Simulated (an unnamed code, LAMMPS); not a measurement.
# Liquid aqueous FeCl2 at 298 K (168 atoms): a short ab initio trajectory, part 2 of 3

How do the atoms of liquid aqueous FeCl2 at 298 K (168 atoms) move, and what local order do they keep?

unnamed code; Kohn-Sham DFT, RPBE, PAW (set soft_2), plane waves.

The cell: 55 O, 110 H, 1 Fe and 2 Cl. The network of contacts between molecules at the start is that of the classical potential that made the cell. The functional has no dispersion term. The density was typed from a rule of thumb and may lie off the real one at this temperature. Without a Hubbard term or exact exchange, open shells on Fe are likely too delocalised.

So far. Step 3 (Single point at the start): Neighbours are counted within 1.21 Å (H-O), 2.58 Å (O-Fe).

**4. Dynamics at 298 K**

Without a thermostat the total energy must stay constant, which tests forces and time step. The time step is 0.5 fs, short enough for the stretching of bonds to hydrogen.

input.yaml

```yaml
crystal:
  lattice:
    - [11.8865, 0.0, 0.0]
    - [0.0, 11.8865, 0.0]
    - [0.0, 0.0, 11.8865]
  atoms:
    [... the 168 atom lines of step 3 ...]
magnetization:
  spin_polarized: true
kpoints:
  mp_grid: { grid: [1, 1, 1] }
hamiltonian:
  xc: rpbe
scf:
  occupations: { method: fermi_dirac, width: 0.05 }
  lower_state_search: "off"
output:
  forces: true
md:
  timestep: 0.5
  n_steps: 120
  ensemble: nve
  temperature: 298
  initial_velocities: maxwell_boltzmann
  seed: 1394
```

Run with:

```bash
$ dft run input.yaml --threads 8 --pin off --max-ram 15872MiB --backend cpu --events-out ev --progress --plain --runs-dir out
```

Numbers of over 12 decimals in the logs are rounded to 6 here.

What it wrote:

```text
Warning: md: disabling space-group detection — thermal motion breaks the input geometry's symmetry, so no spatial operation reduces the k-mesh or symmetrises the density; time reversal is kept, so that k and −k are solved as one point where they differ and the mesh holds both, and exact exchange and, on two spinor components, a DFT+U term hold to it where the run has them: [...]
[...]
Crystal: 168 atoms, lattice volume = 1679.430 Å³
Basis set: ecut = 420 eV, 32795 PW (Γ), exchange–correlation on 160×160×160 points (8 copies of the dense FFT grid, shifted against one another)
Bands: 405, of which v1, the nominal top of the filled ones, is band 235 counted from 1 (234 counted from 0)
Symmetry: 1 space group operations
k-points: 1
[... 12 lines on functional and potentials left out ...]
Starting moments: Σ|m| = 4 μB on 1 of 168 sites
[...]
SCF iter   1: F=—  HF=-39842.893150 eV  |F-HF|=—  |Δ(HF+E_count)|=         —  Δρ=1.11e-1 (↑6.08e-2 ↓1.11e-1)  dr2=5.80e2  dr2_m=1.99e1  M=0.006 μB ∫|m|=0.359 μB  β_m=0.30  ethr=3.10e-3  ⟨swp⟩=6.0  Hψ=3951  notcnv=0  defer=200
[...]
SCF iter  26: F=-39740.579592 eV  HF=-39740.579592 eV  |F-HF|=6.85e-8  |Δ(HF+E_count)|=   2.15e-8  Δρ=1.65e-6 (↑8.56e-7 ↓1.65e-6)  dr2=8.11e-8  dr2_m=6.25e-9  M=4.034 μB ∫|m|=4.098 μB  ethr=2.13e-11  ⟨swp⟩=2.5  Hψ=2249  notcnv=0
SCF 1 converged in 26 iterations: F = -39740.579592 eV  dr2 = 8.11e-8
[...]
md step     0: t =     0.00 fs  T =   298.0 K  F+E_penalty+E_count = -39740.57959208 eV  E_kin = 6.432753 eV  conserved = -39734.14683898 eV  (26 SCF iters)
[... from here on, the SCF cycles and remarks between the steps are left out ...]
md step     1: t =     0.50 fs  T =   291.8 K  F+E_penalty+E_count = -39740.44362292 eV  E_kin = 6.299521 eV  conserved = -39734.14410156 eV  (12 SCF iters)
md step     2: t =     1.00 fs  T =   280.3 K  F+E_penalty+E_count = -39740.19052063 eV  E_kin = 6.050514 eV  conserved = -39734.14000615 eV  (12 SCF iters)
md step     3: t =     1.50 fs  T =   266.7 K  F+E_penalty+E_count = -39739.89147243 eV  E_kin = 5.758124 eV  conserved = -39734.13334819 eV  (12 SCF iters)
md step     4: t =     2.00 fs  T =   256.3 K  F+E_penalty+E_count = -39739.65756574 eV  E_kin = 5.532646 eV  conserved = -39734.12491972 eV  (12 SCF iters)
md step     5: t =     2.50 fs  T =   254.9 K  F+E_penalty+E_count = -39739.62186498 eV  E_kin = 5.502653 eV  conserved = -39734.11921198 eV  (12 SCF iters)
md step     6: t =     3.00 fs  T =   266.3 K  F+E_penalty+E_count = -39739.87043606 eV  E_kin = 5.748724 eV  conserved = -39734.12171171 eV  (11 SCF iters)
md step     7: t =     3.50 fs  T =   288.6 K  F+E_penalty+E_count = -39740.36332719 eV  E_kin = 6.229843 eV  conserved = -39734.13348450 eV  (11 SCF iters)
md step     8: t =     4.00 fs  T =   313.8 K  F+E_penalty+E_count = -39740.92196003 eV  E_kin = 6.772938 eV  conserved = -39734.14902208 eV  (12 SCF iters)
md step     9: t =     4.50 fs  T =   331.4 K  F+E_penalty+E_count = -39741.31252599 eV  E_kin = 7.152672 eV  conserved = -39734.15985436 eV  (9 SCF iters)
md step    10: t =     5.00 fs  T =   334.1 K  F+E_penalty+E_count = -39741.37308548 eV  E_kin = 7.212897 eV  conserved = -39734.16018825 eV  (9 SCF iters)
md step    11: t =     5.50 fs  T =   322.0 K  F+E_penalty+E_count = -39741.10111379 eV  E_kin = 6.950866 eV  conserved = -39734.15024784 eV  (8 SCF iters)
md step    12: t =     6.00 fs  T =   301.8 K  F+E_penalty+E_count = -39740.64991674 eV  E_kin = 6.513958 eV  conserved = -39734.13595850 eV  (9 SCF iters)
md step    13: t =     6.50 fs  T =   283.2 K  F+E_penalty+E_count = -39740.23888749 eV  E_kin = 6.113702 eV  conserved = -39734.12518571 eV  (11 SCF iters)
md step    14: t =     7.00 fs  T =   273.9 K  F+E_penalty+E_count = -39740.03446264 eV  E_kin = 5.911803 eV  conserved = -39734.12265937 eV  (11 SCF iters)
md step    15: t =     7.50 fs  T =   275.6 K  F+E_penalty+E_count = -39740.07732539 eV  E_kin = 5.949880 eV  conserved = -39734.12744489 eV  (11 SCF iters)
md step    16: t =     8.00 fs  T =   285.3 K  F+E_penalty+E_count = -39740.29387165 eV  E_kin = 6.158969 eV  conserved = -39734.13490312 eV  (11 SCF iters)
md step    17: t =     8.50 fs  T =   297.6 K  F+E_penalty+E_count = -39740.56433738 eV  E_kin = 6.423597 eV  conserved = -39734.14074001 eV  (11 SCF iters)
md step    18: t =     9.00 fs  T =   307.9 K  F+E_penalty+E_count = -39740.78898147 eV  E_kin = 6.645536 eV  conserved = -39734.14344497 eV  (11 SCF iters)
md step    19: t =     9.50 fs  T =   313.7 K  F+E_penalty+E_count = -39740.91503499 eV  E_kin = 6.771158 eV  conserved = -39734.14387680 eV  (11 SCF iters)
md step    20: t =    10.00 fs  T =   314.3 K  F+E_penalty+E_count = -39740.92830904 eV  E_kin = 6.785134 eV  conserved = -39734.14317496 eV  (11 SCF iters)
md step    21: t =    10.50 fs  T =   310.2 K  F+E_penalty+E_count = -39740.83840473 eV  E_kin = 6.697161 eV  conserved = -39734.14124370 eV  (12 SCF iters)
md step    22: t =    11.00 fs  T =   303.1 K  F+E_penalty+E_count = -39740.67948186 eV  E_kin = 6.542338 eV  conserved = -39734.13714360 eV  (12 SCF iters)
md step    23: t =    11.50 fs  T =   296.0 K  F+E_penalty+E_count = -39740.52078864 eV  E_kin = 6.389725 eV  conserved = -39734.13106341 eV  (11 SCF iters)
[...]
md step   113: t =    56.50 fs  T =   321.0 K  F+E_penalty+E_count = -39741.06469823 eV  E_kin = 6.928710 eV  conserved = -39734.13598792 eV  (12 SCF iters)
md step   114: t =    57.00 fs  T =   314.5 K  F+E_penalty+E_count = -39740.92437450 eV  E_kin = 6.789899 eV  conserved = -39734.13447564 eV  (12 SCF iters)
md step   115: t =    57.50 fs  T =   310.1 K  F+E_penalty+E_count = -39740.82806202 eV  E_kin = 6.694672 eV  conserved = -39734.13338998 eV  (12 SCF iters)
md step   116: t =    58.00 fs  T =   308.5 K  F+E_penalty+E_count = -39740.79205163 eV  E_kin = 6.659091 eV  conserved = -39734.13296112 eV  (11 SCF iters)
md step   117: t =    58.50 fs  T =   309.8 K  F+E_penalty+E_count = -39740.82210109 eV  E_kin = 6.688501 eV  conserved = -39734.13359967 eV  (12 SCF iters)
md step   118: t =    59.00 fs  T =   313.8 K  F+E_penalty+E_count = -39740.90807378 eV  E_kin = 6.772885 eV  conserved = -39734.13518869 eV  (12 SCF iters)
md step   119: t =    59.50 fs  T =   319.1 K  F+E_penalty+E_count = -39741.02561950 eV  E_kin = 6.888353 eV  conserved = -39734.13726673 eV  (12 SCF iters)
md step   120: t =    60.00 fs  T =   324.5 K  F+E_penalty+E_count = -39741.14320025 eV  E_kin = 7.003756 eV  conserved = -39734.13944422 eV  (12 SCF iters)
SCF converged after 12 iterations
Magnetization: 4.0000 μB (237.0000 up, 233.0000 down)
Absolute magnetization: 4.0567 μB (∫|ρ↑−ρ↓|, with the PAW one-centre terms)
[...]
Per-site moments (μB) at R_I (Å): [(1.925884671475513e-6, 0.398903), (-3.287165675833459e-7, 0.398903), (-7.29469425731193e-8, 0.401682), (0.000192592, 0.403589), (-6.27523485765327e-7, 0.405121), [...]
Free energy (F): -39741.143200 eV
[...]
Internal energy: -39741.141490 eV  (E = F + TS)
E sigma→0 (E₀):  -39741.142345 eV
Entropy (-TS):   -0.001710 eV (-0.010 meV/atom)
Fermi energy:    1.238164 eV
[...]
--- Forces (eV/Å), atoms counted from 1 ---
  atom   1  O      0.57534534     0.08478825     0.13068777
  atom   2  H     -0.12771776     0.42775628    -0.05710632
  atom   3  H     -0.61029818    -0.39262342     0.54883922
  atom   4  O      0.60817150     0.68636190    -0.38444028
  atom   5  H     -0.30936778    -0.61245967    -0.38315851
  atom   6  H     -0.18931705     0.05580986     0.27480132
  atom   7  O      0.13574035    -0.29690259     0.03225453
  atom   8  H     -0.24440601    -0.11772853    -0.34030762
  atom   9  H      0.07989272     0.44173774     0.05155135
  atom  10  O     -0.63135758     2.81720329    -0.29980899
  atom  11  H     -0.52170670    -0.75086028     0.53951212
  atom  12  H      1.19727115    -1.80903398    -0.39508338
  atom  13  O      0.52891286    -0.68822007     1.63193917
  atom  14  H     -0.19803189     0.93224540    -0.56106449
[...]
atom 167  Cl     0.22437755    -0.14911883    -0.39340578
  atom 168  Cl    -0.22263025    -0.54271520    -0.12349973
  max |Σ_I F_I| component: 2.20e-5 eV/Å
--- MD trajectory: 120 steps, t = 0.0 → 60.0 fs ---
  final state: T = 324.5 K   F+E_penalty+E_count = -39741.14320025 eV   E_kin = 7.003756 eV
  conserved energy: peak-to-peak 4.098e-2 eV (2.439e-4 eV/atom) over 60.0 fs
```

The job ended after 43 min (8 threads of Arm Neoverse V2, shared host; peak memory 3.7 GiB).

The program notes that it switched symmetry off.

The trajectory, sampled:

| time (fs) | T (K) | potential (meV/atom) | conserved (meV/atom) |
| --- | --- | --- | --- |
| 0.0 | 298 | 0.0 | 0.00 |
| 4.0 | 314 | -2.0 | -0.01 |
| 8.0 | 285 | 1.7 | 0.07 |
| 12.0 | 293 | 0.7 | 0.12 |
| 16.0 | 324 | -3.3 | 0.06 |
| 20.0 | 321 | -3.0 | 0.04 |
| 24.0 | 338 | -5.2 | 0.02 |
| 28.0 | 299 | 0.0 | 0.08 |
| 32.0 | 315 | -2.1 | 0.04 |
| 36.0 | 309 | -1.3 | 0.03 |
| 40.0 | 312 | -1.7 | 0.08 |
| 44.0 | 358 | -7.6 | 0.06 |
| 48.0 | 337 | -5.0 | 0.07 |
| 52.0 | 348 | -6.4 | 0.03 |
| 56.0 | 328 | -3.8 | 0.05 |
| 60.0 | 324 | -3.4 | 0.04 |

Mean square displacement from the first frame to the last: O 0.099 Å², H 0.17 Å², Fe 0.045 Å², Cl 0.11 Å².

Table of mean square displacement by time lag:

| time lag (fs) | Cl (Å²) | Fe (Å²) | H (Å²) | O (Å²) |
| --- | --- | --- | --- | --- |
| 0.5 | 9.5e-6 | 5.3e-6 | 2.1e-4 | 1.2e-5 |
| 1.5 | 8.5e-5 | 4.8e-5 | 0.00180 | 1.1e-4 |
| 2.5 | 2.4e-4 | 1.3e-4 | 0.00477 | 2.9e-4 |
| 5.0 | 9.2e-4 | 5.3e-4 | 0.0158 | 0.00113 |
| 6.5 | 0.00154 | 9.0e-4 | 0.0235 | 0.00186 |
| 7.5 | 0.00204 | 0.00119 | 0.0290 | 0.00244 |
| 9.0 | 0.00291 | 0.00173 | 0.0382 | 0.00345 |
| 10.0 | 0.00358 | 0.00214 | 0.0450 | 0.00422 |
| 12.5 | 0.00555 | 0.00338 | 0.0640 | 0.00647 |
| 14.0 | 0.00692 | 0.00426 | 0.0754 | 0.00802 |
| 15.0 | 0.00792 | 0.00489 | 0.0824 | 0.00913 |
| 16.0 | 0.00898 | 0.00556 | 0.0889 | 0.0103 |
| 17.5 | 0.0107 | 0.00663 | 0.0982 | 0.0122 |
| 20.0 | 0.0138 | 0.00861 | 0.114 | 0.0155 |
| 21.0 | 0.0152 | 0.00947 | 0.121 | 0.0170 |
| 22.5 | 0.0174 | 0.0108 | 0.130 | 0.0193 |
| 23.5 | 0.0189 | 0.0118 | 0.136 | 0.0209 |
| 25.0 | 0.0213 | 0.0132 | 0.145 | 0.0233 |
| 27.5 | 0.0256 | 0.0158 | 0.155 | 0.0276 |
| 28.5 | 0.0274 | 0.0169 | 0.158 | 0.0294 |
| 30.0 | 0.0303 | 0.0186 | 0.161 | 0.0321 |

The drift taken off is the plain mean over atoms, not the centre of mass, so with hydrogen in the cell the heavy atoms' values at short lags are too large.

Over the second half of 60 fs the temperature averages 327 K with swings of 20 K r.m.s. The conserved energy stays within 0.24 meV/atom, peak to peak. From first frame to last H has the largest mean square displacement, 0.17 Å² at the end; the farthest move is 1.36 Å. The run spans 0.06 ps, too short for its means to be equilibrium values.

**5. Structure statistics late in the run**

The g(r) is a mean over the second half; what follows it is taken at the last frame.

Bonds before and after, by the cutoffs listed below:

| pair | bonds before | bonds after | mean before (Å) | mean after (Å) | spread before (Å) | spread after (Å) |
| --- | --- | --- | --- | --- | --- | --- |
| H-O | 110 | 110 | 1.000 | 0.984 | 0.000 | 0.029 |
| O-Fe | 6 | 6 | 2.047 | 2.247 | 0.075 | 0.135 |

Density 1.10 g/cm³, 9.997 Å³ an atom.

Mean of 14 frames. Pair distribution functions g(r), in bins of 0.2 Å:

| r (Å) | total | H-H | H-O | H-Cl | H-Fe | O-O | O-Cl |
| --- | --- | --- | --- | --- | --- | --- | --- |
| 0.90 | 3.83 | 0.00 | 8.90 | 0.00 | 0.00 | 0.00 | 0.00 |
| 1.10 | 1.54 | 0.00 | 3.60 | 0.00 | 0.00 | 0.00 | 0.00 |
| 1.30 | 0.00 | 0.00 | 0.00 | 0.00 | 0.00 | 0.00 | 0.00 |
| 1.50 | 0.83 | 1.75 | 0.19 | 0.00 | 0.00 | 0.00 | 0.00 |
| 1.70 | 0.82 | 0.76 | 1.15 | 0.00 | 0.00 | 0.00 | 0.00 |
| 1.90 | 0.61 | 0.26 | 1.15 | 0.33 | 0.00 | 0.00 | 0.00 |
| 2.10 | 0.59 | 0.80 | 0.38 | 3.56 | 0.00 | 0.00 | 0.00 |
| 2.30 | 0.66 | 1.28 | 0.10 | 2.40 | 0.15 | 0.00 | 0.00 |
| 2.50 | 0.65 | 1.22 | 0.10 | 1.11 | 0.41 | 0.52 | 0.00 |
| 2.70 | 0.80 | 0.84 | 0.34 | 0.30 | 4.06 | 2.41 | 0.00 |
| 2.90 | 0.94 | 0.74 | 0.81 | 0.20 | 2.77 | 2.19 | 1.14 |
| 3.10 | 1.00 | 0.67 | 1.43 | 0.38 | 1.65 | 0.52 | 4.06 |
| 3.30 | 1.15 | 0.84 | 1.61 | 0.59 | 0.00 | 0.67 | 2.16 |
| 3.50 | 1.14 | 1.09 | 1.23 | 1.73 | 0.00 | 1.00 | 1.54 |
| 3.70 | 1.08 | 1.15 | 1.08 | 1.40 | 0.12 | 1.01 | 0.00 |
| 3.90 | 1.09 | 1.19 | 1.07 | 0.74 | 0.31 | 0.98 | 0.48 |
| 4.10 | 1.08 | 1.17 | 1.06 | 0.79 | 0.49 | 0.93 | 0.28 |
| 4.30 | 1.02 | 1.02 | 0.99 | 1.46 | 0.70 | 1.08 | 1.30 |
| 4.50 | 1.01 | 1.03 | 0.91 | 0.94 | 2.15 | 1.25 | 1.49 |
| 4.70 | 1.00 | 0.99 | 0.98 | 0.94 | 1.81 | 1.09 | 0.47 |
| 4.90 | 0.99 | 1.02 | 0.92 | 1.22 | 0.81 | 1.09 | 1.29 |
| 5.10 | 1.02 | 0.97 | 1.08 | 0.88 | 1.16 | 0.99 | 1.17 |
| 5.30 | 0.97 | 0.95 | 1.03 | 1.11 | 0.73 | 0.85 | 0.99 |
| 5.50 | 0.96 | 0.95 | 0.94 | 1.09 | 0.82 | 1.02 | 2.34 |
| 5.70 | 0.95 | 0.97 | 1.00 | 0.83 | 1.02 | 0.70 | 1.05 |

Bonds by pair of elements; cutoffs follow the first minimum of g(r), held within bounds set by covalent radii, and pairs that aren't listed don't count as bonded:

| pair A-B | cutoff (Å) | bonds | mean length (Å) | spread (Å) | shortest (Å) | B about A | A about B |
| --- | --- | --- | --- | --- | --- | --- | --- |
| H-O | 1.21 | 110 | 0.984 | 0.029 | 0.924 | 1 | 2 |
| O-Fe | 2.63 | 6 | 2.25 | 0.135 | 2.03 | 0.109 | 6 |

How many atoms have how many bonded neighbours:

| element | mean | 0 | 1 | 2 | 3 | 6 |
| --- | --- | --- | --- | --- | --- | --- |
| Cl | 0 | 2 | 0 | 0 | 0 | 0 |
| Fe | 6 | 0 | 0 | 0 | 0 | 1 |
| H | 1 | 0 | 110 | 0 | 0 | 0 |
| O | 2.11 | 0 | 0 | 49 | 6 | 0 |

Bond angles (no mean is given where the spread exceeds 20°):

| angle | count | mean (°) | spread (°) |
| --- | --- | --- | --- |
| H-O-H | 55 | 108 | 3.4 |
| O-Fe-O | 15 | - | - |
| Fe-O-H | 12 | 119 | 10.8 |

Hydrogen bonds between water molecules (O–O under 3.5 Å, H–O···O angle under 30°):

| hydrogen bonds to other water | molecules |
| --- | --- |
| 0 | 1 |
| 1 | 3 |
| 2 | 8 |
| 3 | 15 |
| 4 | 24 |
| 5 | 4 |

First shells of the ions:

| ion | count | shell | mean number |
| --- | --- | --- | --- |
| Cl | 2 | H within 2.9 A | 6.5 |

Bond length by coordination (bonds to H left out):

| element | coordination | atoms | mean bond length (Å) |
| --- | --- | --- | --- |
| O | 3 | 6 | 2.25 |

Counting bonds as in the table, all Fe atoms have 6, all H atoms have 1 and 89 % of O atoms have 2 bonded neighbours. The H-O-H angle averages 108° with a spread of 3°. The 55 water molecules hold 3.27 hydrogen bonds each to other water on average, with a mean O–O distance of 2.82 Å. Ion shells in this frame: Cl 6.5 (H within 2.9 Å).

(Part 2 of 3 ends here.)

[Logs are printed without paths, hosts, clocks, repeated set-up lines and the standing remarks that a program may print on its own settings, such as how far it seeks lower states.]

[Hosts, paths, dates, database ids (printed as entryN), source tags and the programs' standing remarks are cut or masked in the printed files.]
